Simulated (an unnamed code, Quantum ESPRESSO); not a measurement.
# Mode couplings of ZrTa in the B2 ordering in a second program

Aim: mode couplings and λ of ZrTa in the B2 ordering by double-delta sums in Quantum ESPRESSO.

Method: DFT PBEsol, scalar-relativistic, plane waves, PAW, in the first sound run; inputs show where later runs differ, in the unnamed code and Quantum ESPRESSO 7.5.

Most raw output is cut from this account.

The structure was built from a prototype and need not be the compound's stable phase.

## 1. The starting structure

The structure is cubic, space group Pm-3m (No. 221). The conventional cell has a = 3.459 Å, b = 3.459 Å, c = 3.459 Å, α = 90.00°, β = 90.00°, γ = 90.00°. Nearest to Ta lie 8 Zr at 3.00 Å. Nearest to Zr lie 8 Ta at 3.00 Å. Farther neighbours are not listed.

Structure file:

```cif
data_structure
_symmetry_space_group_name_H-M 'P 1'
_symmetry_Int_Tables_number 1
_cell_length_a 3.4588
_cell_length_b 3.4588
_cell_length_c 3.4588
_cell_angle_alpha 90.000
_cell_angle_beta 90.000
_cell_angle_gamma 90.000
_cell_volume 41.38
loop_
_atom_site_label
_atom_site_type_symbol
_atom_site_fract_x
_atom_site_fract_y
_atom_site_fract_z
_atom_site_occupancy
Ta1 Ta 0.00000 0.00000 0.00000 1
Zr2 Zr 0.50000 0.50000 0.50000 1
```

## 2. Relaxing cell and atoms

Lattice constant and positions set the bands and the force constants, so the cell is relaxed first.

input.yaml reads:

```yaml
crystal:
  lattice:
    - [3.45876, 0.0, 0.0]
    - [0.0, 3.45876, 0.0]
    - [0.0, 0.0, 3.45876]
  atoms:
    - { symbol: Ta, position: [0.0, 0.0, 0.0] }
    - { symbol: Zr, position: [0.5, 0.5, 0.5] }
kpoints:
  mp_grid: { grid: [8, 8, 8] }
hamiltonian:
  xc: pbesol
scf:
  occupations: { method: gaussian, width: 0.1 }
output:
  forces: true
  stress: true
  eigenvalues: true
relax:
  adjacent_minimum: "off"
  f_tol: 0.005
  max_steps: 80
  cell: { stress_tol: 0.05 }
```

The run is started by

```bash
dft run input.yaml --threads 4 --pin off --max-ram 8192MiB --backend cpu --events-out ev --progress --plain --runs-dir out
```

Elapsed: 3 s, on 4 threads of Arm Neoverse V1, shared host; peak memory 0.35 GiB; 10 s of CPU time.

Relaxation path:

| step | energy less that of the first step (eV) | largest force component (eV/Å) | pressure (GPa) | volume (Å³) |
| --- | --- | --- | --- | --- |
| 1 | 0.0000 | 0.0000 | -7.09 | 41.38 |
| 2 | 0.1146 | 0.0000 | 16.05 | 35.62 |
| 3 | -0.0503 | 0.0000 | -0.87 | 39.42 |
| 4 | -0.0510 | 0.0000 | 0.06 | 39.16 |
| 5 | -0.0510 | 0.0000 | 0.00 | 39.18 |
| 6 | -0.0506 | 0.0000 | -0.01 | 39.18 |

The log counts 1 steps on a newly chosen plane-wave basis, not all of them marked here; energy and pressure can jump at such steps. Relaxation step 2 was tried and not accepted.

| conventional cell, symmetrised | before | after | change |
| --- | --- | --- | --- |
| a (Å) | 3.459 | 3.396 | -1.8 % |
| b (Å) | 3.459 | 3.396 | -1.8 % |
| c (Å) | 3.459 | 3.396 | -1.8 % |
| volume (Å³/atom) | 20.69 | 19.59 | -5.3 % |

Final coordinates:

```xyz
2
Lattice="3.3964 0.0000 0.0000 0.0000 3.3964 0.0000 0.0000 0.0000 3.3964" Properties=species:S:1:pos:R:3 pbc="T T T"
Ta    0.0000    0.0000    0.0000
Zr    1.6982    1.6982    1.6982
```

This step gave:

```yaml
pressure: -0.008857 GPa
volume_per_atom: 19.59 Å³
metallic_on_mesh: yes
gap_on_the_k_mesh: 0 eV
```

The largest force is now zero by symmetry and the largest stress component 0.0089 GPa.

## 3. Second program, ground state

ph.x needs a tightly converged ground state on the same k mesh; the cell is that of the step before.

This step: DFT PBEsol, scalar-relativistic, plane waves, GBRV ultrasoft pseudopotentials (Quantum ESPRESSO 7.5).

pw.in reads:

```
&CONTROL
  calculation = 'scf'
  prefix      = 'x'
  outdir      = './tmp'
  pseudo_dir  = './pseudo'
  tprnfor     = .true.
  tstress     = .true.
/
&SYSTEM
  ibrav       = 1
  celldm(1)   = 6.41827105
  nat         = 2
  ntyp        = 2
  ecutwfc     = 45.0
  ecutrho     = 360.0
  occupations = 'smearing'
  smearing    = 'mv'
  degauss     = 0.01469973
  nbnd        = 22
/
&ELECTRONS
  conv_thr    = 1.0d-11
  mixing_beta = 0.5
/
ATOMIC_SPECIES
 Ta    180.9479  Ta.upf
 Zr     91.2240  Zr.upf
ATOMIC_POSITIONS crystal
 Ta     0.000000000   0.000000000   0.000000000
 Zr     0.500000000   0.500000000   0.500000000
K_POINTS automatic
 6 6 6 0 0 0
```

The run is started by

```bash
OMP_NUM_THREADS=1 mpirun -n 4 pw.x -nk 4 -in pw.in > pw.x.log
```

Numbers from this step:

```yaml
pressure: -0.532 GPa
```

With these potentials, mesh and smearing the cell is at -0.53 GPa.

## 4. Phonons and couplings with ph.x: cold smearing of 0.2 eV

ph.x gives each mode's frequency and linewidth; λ of a mode follows from Gaussian double-delta sums over the k mesh, here at four widths.

ph.in reads:

```
phonons and couplings
&INPUTPH
  prefix          = 'x'
  outdir          = './tmp'
  tr2_ph          = 1.0d-15
  fildyn          = 'x.dyn'
  fildvscf        = 'dvscf'
  ldisp           = .true.
  nq1             = 2
  nq2             = 2
  nq3             = 2
  electron_phonon = 'simple'
  el_ph_ngauss    = 0
  el_ph_sigma     = 0.00734986
  el_ph_nsigma    = 4
  alpha_mix(1)    = 0.5
  amass(1)        = 180.9479
  amass(2)        = 91.224
/
```

The run is started by

```bash
OMP_NUM_THREADS=1 mpirun -n 4 ph.x -nk 4 -in ph.in > ph.x.log
```

This step gave:

```yaml
highest_frequency_solved_or_plainly_interpolated: 169.1 cm⁻¹
```

As ph.x prints them, no sum rule imposed; at the zone centre the sum is no linewidth. Double-delta sums:

| q1 | q2 | q3 | star | mode | omega (meV) | lambda_q, sigma 0.1 eV | lambda_q, sigma 0.2 eV | lambda_q, sigma 0.3 eV | lambda_q, sigma 0.4 eV | half width at sigma 0.2 (meV) |
| --- | --- | --- | --- | --- | --- | --- | --- | --- | --- | --- |
| 0 | 0 | 0 | 1 | 1 | -0.82 | 0 | 0 | 0 | 0 | 4.14e-5 |
| 0 | 0 | 0 | 1 | 2 | -0.82 | 0 | 0 | 0 | 0 | 4.14e-5 |
| 0 | 0 | 0 | 1 | 3 | -0.82 | 0 | 0 | 0 | 0 | 4.14e-5 |
| 0 | 0 | 0 | 1 | 4 | 20.96 | 0.0318 | 0.0767 | 0.1 | 0.0998 | 0.203 |
| 0 | 0 | 0 | 1 | 5 | 20.96 | 0.0318 | 0.0767 | 0.1 | 0.0998 | 0.203 |
| 0 | 0 | 0 | 1 | 6 | 20.96 | 0.0318 | 0.0767 | 0.1 | 0.0998 | 0.203 |
| 0 | 0 | -0.5 | 3 | 1 | 6.994 | 1.107 | 1.165 | 1.019 | 0.8961 | 0.3433 |
| 0 | 0 | -0.5 | 3 | 2 | 10.46 | 0.3171 | 0.2771 | 0.282 | 0.272 | 0.1827 |
| 0 | 0 | -0.5 | 3 | 3 | 10.46 | 0.3171 | 0.2771 | 0.282 | 0.272 | 0.1827 |
| 0 | 0 | -0.5 | 3 | 4 | 16.86 | 0.1681 | 0.1266 | 0.1351 | 0.135 | 0.2168 |
| 0 | 0 | -0.5 | 3 | 5 | 16.86 | 0.1681 | 0.1266 | 0.1351 | 0.135 | 0.2168 |
| 0 | 0 | -0.5 | 3 | 6 | 19.84 | 0.3086 | 0.2438 | 0.1902 | 0.1572 | 0.5779 |
| 0 | -0.5 | -0.5 | 3 | 1 | -7.703 | -0.6089 | -0.6964 | -0.7461 | -0.7393 | 0.2489 |
| 0 | -0.5 | -0.5 | 3 | 2 | -7.703 | -0.6089 | -0.6964 | -0.7461 | -0.7393 | 0.2489 |
| 0 | -0.5 | -0.5 | 3 | 3 | 13.52 | 0.0478 | 0.1021 | 0.1493 | 0.1567 | 0.1124 |
| 0 | -0.5 | -0.5 | 3 | 4 | 17.9 | 0.0425 | 0.0809 | 0.1152 | 0.124 | 0.1562 |
| 0 | -0.5 | -0.5 | 3 | 5 | 19.01 | 0.3344 | 0.3237 | 0.2993 | 0.2671 | 0.7048 |
| 0 | -0.5 | -0.5 | 3 | 6 | 19.01 | 0.3344 | 0.3237 | 0.2993 | 0.2671 | 0.7048 |
| -0.5 | -0.5 | -0.5 | 1 | 1 | -7.408 | -0.7006 | -1.226 | -1.318 | -1.238 | 0.4053 |
| -0.5 | -0.5 | -0.5 | 1 | 2 | -7.408 | -0.7006 | -1.226 | -1.318 | -1.238 | 0.4053 |
| -0.5 | -0.5 | -0.5 | 1 | 3 | -7.408 | -0.7006 | -1.226 | -1.318 | -1.238 | 0.4053 |
| -0.5 | -0.5 | -0.5 | 1 | 4 | 16.92 | 0.1719 | 0.2768 | 0.3092 | 0.2981 | 0.4775 |
| -0.5 | -0.5 | -0.5 | 1 | 5 | 16.92 | 0.1719 | 0.2768 | 0.3092 | 0.2981 | 0.4775 |
| -0.5 | -0.5 | -0.5 | 1 | 6 | 16.92 | 0.1719 | 0.2768 | 0.3092 | 0.2981 | 0.4775 |

## 5. Second program, ground state

pw.in, as its differences from that of step 3:

```diff
@@ -13,4 +13,4 @@
   ntyp        = 2
-  ecutwfc     = 45.0
-  ecutrho     = 360.0
+  ecutwfc     = 25.0
+  ecutrho     = 200.0
   occupations = 'smearing'
```

The run is started by

```bash
OMP_NUM_THREADS=1 mpirun -n 4 pw.x -nk 4 -in pw.in > pw.x.log
```

Numbers from this step:

| Item | Value |
| --- | --- |
| pressure | -1.883 GPa |

With these potentials, mesh and smearing the cell is at -1.9 GPa; at this low cutoff most of that is Pulay stress.

## 6. Phonons and couplings with ph.x: cold smearing of 0.2 eV (run 2)

ph.in is that of step 4.

The run is started by

```bash
OMP_NUM_THREADS=1 mpirun -n 4 ph.x -nk 4 -in ph.in > ph.x.log
```

This step gave:

* highest frequency, solved or plainly interpolated: 169.0 cm⁻¹

As ph.x prints them, no sum rule imposed; at the zone centre the sum is no linewidth. Double-delta sums:

| q1 | q2 | q3 | star | mode | omega (meV) | lambda_q, sigma 0.1 eV | lambda_q, sigma 0.2 eV | lambda_q, sigma 0.3 eV | lambda_q, sigma 0.4 eV | half width at sigma 0.2 (meV) |
| --- | --- | --- | --- | --- | --- | --- | --- | --- | --- | --- |
| 0 | 0 | 0 | 1 | 1 | -1.072 | 0 | 0 | 0 | 0 | 4.14e-5 |
| 0 | 0 | 0 | 1 | 2 | -1.072 | 0 | 0 | 0 | 0 | 4.14e-5 |
| 0 | 0 | 0 | 1 | 3 | -1.072 | 0 | 0 | 0 | 0 | 4.14e-5 |
| 0 | 0 | 0 | 1 | 4 | 20.96 | 0.0315 | 0.0766 | 0.1001 | 0.0999 | 0.2026 |
| 0 | 0 | 0 | 1 | 5 | 20.96 | 0.0315 | 0.0766 | 0.1001 | 0.0999 | 0.2026 |
| 0 | 0 | 0 | 1 | 6 | 20.96 | 0.0315 | 0.0766 | 0.1001 | 0.0999 | 0.2026 |
| 0 | 0 | -0.5 | 3 | 1 | 6.89 | 1.142 | 1.203 | 1.052 | 0.9248 | 0.344 |
| 0 | 0 | -0.5 | 3 | 2 | 10.42 | 0.3199 | 0.2795 | 0.2846 | 0.2746 | 0.1828 |
| 0 | 0 | -0.5 | 3 | 3 | 10.42 | 0.3199 | 0.2795 | 0.2846 | 0.2746 | 0.1828 |
| 0 | 0 | -0.5 | 3 | 4 | 16.86 | 0.1681 | 0.1265 | 0.1351 | 0.135 | 0.2167 |
| 0 | 0 | -0.5 | 3 | 5 | 16.86 | 0.1681 | 0.1265 | 0.1351 | 0.135 | 0.2167 |
| 0 | 0 | -0.5 | 3 | 6 | 19.84 | 0.3083 | 0.2436 | 0.1901 | 0.1571 | 0.5779 |
| 0 | -0.5 | -0.5 | 3 | 1 | -7.764 | -0.6002 | -0.687 | -0.736 | -0.7289 | 0.2493 |
| 0 | -0.5 | -0.5 | 3 | 2 | -7.764 | -0.6002 | -0.687 | -0.736 | -0.7289 | 0.2493 |
| 0 | -0.5 | -0.5 | 3 | 3 | 13.49 | 0.0475 | 0.1023 | 0.1497 | 0.1571 | 0.1121 |
| 0 | -0.5 | -0.5 | 3 | 4 | 17.9 | 0.0422 | 0.0808 | 0.1152 | 0.1239 | 0.1561 |
| 0 | -0.5 | -0.5 | 3 | 5 | 19.01 | 0.3345 | 0.3236 | 0.2993 | 0.2671 | 0.7044 |
| 0 | -0.5 | -0.5 | 3 | 6 | 19.01 | 0.3345 | 0.3236 | 0.2993 | 0.2671 | 0.7044 |
| -0.5 | -0.5 | -0.5 | 1 | 1 | -7.48 | -0.6801 | -1.201 | -1.292 | -1.215 | 0.4046 |
| -0.5 | -0.5 | -0.5 | 1 | 2 | -7.48 | -0.6801 | -1.201 | -1.292 | -1.215 | 0.4046 |
| -0.5 | -0.5 | -0.5 | 1 | 3 | -7.48 | -0.6801 | -1.201 | -1.292 | -1.215 | 0.4046 |
| -0.5 | -0.5 | -0.5 | 1 | 4 | 16.96 | 0.1698 | 0.2748 | 0.3074 | 0.2965 | 0.4763 |
| -0.5 | -0.5 | -0.5 | 1 | 5 | 16.96 | 0.1698 | 0.2748 | 0.3074 | 0.2965 | 0.4763 |
| -0.5 | -0.5 | -0.5 | 1 | 6 | 16.96 | 0.1698 | 0.2748 | 0.3074 | 0.2965 | 0.4763 |

The value for the highest frequency, solved or plainly interpolated stays at 169 cm⁻¹, as in step 4 (changed since: cutoff 340.142 eV).

## 7. Coupling and resistivity: cold smearing of 0.2 eV

The cheapest meshes give a first estimate and the cost of a run.

This step: DFT PBEsol, scalar-relativistic, plane waves, PAW (unnamed code).

input.yaml reads:

```yaml
crystal:
  lattice:
    - [3.3964027705, 0.0, 0.0]
    - [0.0, 3.3964027705, 0.0]
    - [0.0, 0.0, 3.3964027705]
  atoms:
    - { symbol: Ta, position: [0.0, 0.0, 0.0] }
    - { symbol: Zr, position: [0.5, 0.5, 0.5] }
kpoints:
  mp_grid: { grid: [6, 6, 6] }
hamiltonian:
  xc: pbesol
scf:
  occupations: { method: cold, width: 0.2 }
output:
  eigenvalues: true
phonons:
  method: dfpt
  qmesh: [2, 2, 2]
  temperatures: { t_max: 1000, t_step: 50 }
  qpath:
    path:
      - [[0.0, 0.0, 0.0], [0.0, 0.5, 0.0], [0.5, 0.5, 0.0], [0.0, 0.0, 0.0], [0.5, 0.5, 0.5], [0.0, 0.5, 0.0]]
      - [[0.5, 0.5, 0.5], [0.5, 0.5, 0.0]]
    npoints: 10
  electrical_resistivity:
    mesh: [8, 8, 8]
    temperatures: [20.0, 50.0, 77.0, 100.0, 150.0, 200.0, 300.0, 400.0, 600.0, 800.0]
  electron_occupations: "off"
```

The run is started by

```bash
dft run input.yaml --threads 4 --pin off --max-ram 8192MiB --backend cpu --events-out ev --progress --plain --runs-dir out
```

Elapsed: 14 s, on 4 threads; peak memory 0.51 GiB.

The run ended with an error.

The program's message: “electrical resistivity: the mode of lowest frequency at the wavevector [0.0000, -0.5000, -0.5000] is imaginary, -61.97 cm⁻¹ (written negative): the force constants describe an unstable lattice; relax …”

The run stops because a mode is imaginary on the scattering mesh, where no scattering rate is defined; denser k meshes, other smearings and, between solved wavevectors, finer q meshes show whether the instability is real.

## 8. Ground state with pw.x

This step: DFT PBEsol, scalar-relativistic, plane waves, GBRV ultrasoft pseudopotentials (Quantum ESPRESSO 7.5).

pw.in, as its differences from that of step 5:

```diff
@@ -13,4 +13,4 @@
   ntyp        = 2
-  ecutwfc     = 25.0
-  ecutrho     = 200.0
+  ecutwfc     = 45.0
+  ecutrho     = 360.0
   occupations = 'smearing'
@@ -31,2 +31,2 @@
 K_POINTS automatic
- 6 6 6 0 0 0
+ 10 10 10 0 0 0
```

The mesh is denser.

The run is started by

```bash
OMP_NUM_THREADS=1 mpirun -n 4 pw.x -nk 4 -in pw.in > pw.x.log
```

Numbers from this step:

- pressure: -0.7160 GPa

With these potentials, mesh and smearing the cell is at -0.72 GPa.

## 9. Second program, linear response: cold smearing of 0.2 eV

ph.in is that of step 6.

The run is started by

```bash
OMP_NUM_THREADS=1 mpirun -n 4 ph.x -nk 4 -in ph.in > ph.x.log
```

This step gave:

| Item | Value |
| --- | --- |
| highest frequency, solved or plainly interpolated | 176.3 cm⁻¹ |

As ph.x prints them, no sum rule imposed; at the zone centre the sum is no linewidth. Double-delta sums:

| q1 | q2 | q3 | star | mode | omega (meV) | lambda_q, sigma 0.1 eV | lambda_q, sigma 0.2 eV | lambda_q, sigma 0.3 eV | lambda_q, sigma 0.4 eV | half width at sigma 0.2 (meV) |
| --- | --- | --- | --- | --- | --- | --- | --- | --- | --- | --- |
| 0 | 0 | 0 | 1 | 1 | -0.8179 | 0 | 0 | 0 | 0 | 4.14e-5 |
| 0 | 0 | 0 | 1 | 2 | -0.8179 | 0 | 0 | 0 | 0 | 4.14e-5 |
| 0 | 0 | 0 | 1 | 3 | -0.8179 | 0 | 0 | 0 | 0 | 4.14e-5 |
| 0 | 0 | 0 | 1 | 4 | 20.74 | 0.0817 | 0.0903 | 0.0969 | 0.098 | 0.2392 |
| 0 | 0 | 0 | 1 | 5 | 20.74 | 0.0817 | 0.0903 | 0.0969 | 0.098 | 0.2392 |
| 0 | 0 | 0 | 1 | 6 | 20.74 | 0.0817 | 0.0903 | 0.0969 | 0.098 | 0.2392 |
| 0 | 0 | -0.5 | 3 | 1 | 7.437 | 0.7117 | 0.7923 | 0.7481 | 0.7128 | 0.2697 |
| 0 | 0 | -0.5 | 3 | 2 | 9.613 | 0.4381 | 0.3744 | 0.3219 | 0.2931 | 0.2129 |
| 0 | 0 | -0.5 | 3 | 3 | 9.613 | 0.4381 | 0.3744 | 0.3219 | 0.2931 | 0.2129 |
| 0 | 0 | -0.5 | 3 | 4 | 15.16 | 0.2642 | 0.2189 | 0.1843 | 0.1636 | 0.3098 |
| 0 | 0 | -0.5 | 3 | 5 | 15.16 | 0.2642 | 0.2189 | 0.1843 | 0.1636 | 0.3098 |
| 0 | 0 | -0.5 | 3 | 6 | 21.85 | 0.0563 | 0.087 | 0.0975 | 0.1017 | 0.2558 |
| 0 | -0.5 | -0.5 | 3 | 1 | -9.578 | -0.6369 | -0.6232 | -0.5615 | -0.5129 | 0.3519 |
| 0 | -0.5 | -0.5 | 3 | 2 | -9.578 | -0.6369 | -0.6232 | -0.5615 | -0.5129 | 0.3519 |
| 0 | -0.5 | -0.5 | 3 | 3 | 12.49 | 0.2196 | 0.2717 | 0.232 | 0.2 | 0.2608 |
| 0 | -0.5 | -0.5 | 3 | 4 | 16.52 | 0.1966 | 0.2189 | 0.2013 | 0.1799 | 0.3675 |
| 0 | -0.5 | -0.5 | 3 | 5 | 17.76 | 0.3707 | 0.3908 | 0.3493 | 0.3113 | 0.7583 |
| 0 | -0.5 | -0.5 | 3 | 6 | 17.76 | 0.3707 | 0.3908 | 0.3493 | 0.3113 | 0.7583 |
| -0.5 | -0.5 | -0.5 | 1 | 1 | -8.423 | -1.061 | -1.108 | -1.021 | -0.901 | 0.4838 |
| -0.5 | -0.5 | -0.5 | 1 | 2 | -8.423 | -1.061 | -1.108 | -1.021 | -0.901 | 0.4838 |
| -0.5 | -0.5 | -0.5 | 1 | 3 | -8.423 | -1.061 | -1.108 | -1.021 | -0.901 | 0.4838 |
| -0.5 | -0.5 | -0.5 | 1 | 4 | 15.38 | 0.547 | 0.4354 | 0.3883 | 0.3421 | 0.6342 |
| -0.5 | -0.5 | -0.5 | 1 | 5 | 15.38 | 0.547 | 0.4354 | 0.3883 | 0.3421 | 0.6342 |
| -0.5 | -0.5 | -0.5 | 1 | 6 | 15.38 | 0.547 | 0.4354 | 0.3883 | 0.3421 | 0.6342 |

Between step 4 and this run (k-mesh 10×10×10) the value for the highest frequency, solved or plainly interpolated moves from 169 cm⁻¹ to 176 cm⁻¹ (+4 %).

## 10. Results

```json
{
  "phonon run of the rows without a label of their own": "PBEsol, q 2×2×2, k 10×10×10"
}
```

In words: In the run with cold smearing of 0.2 eV: a mode at q = (0, -0.5, -0.5) is imaginary, 77.3i cm⁻¹, so the lattice is unstable on these meshes and at this level, and no λ is read from its Gaussian sums. Under gradient-corrected functionals ph.x can misplace modes where the density is low; no frozen-phonon run checks these frequencies. Spin–orbit coupling, left out here, matters for Ta. The structure was built by hand as an ordered model, and its stability against other phases was not tested.

[Logs are printed without paths, hosts, clocks, repeated set-up lines and the standing remarks that a program may print on its own settings, such as how far it seeks lower states.]

[Hosts, paths, dates, database ids (printed as entryN), source tags and the programs' standing remarks are cut or masked in the printed files.]
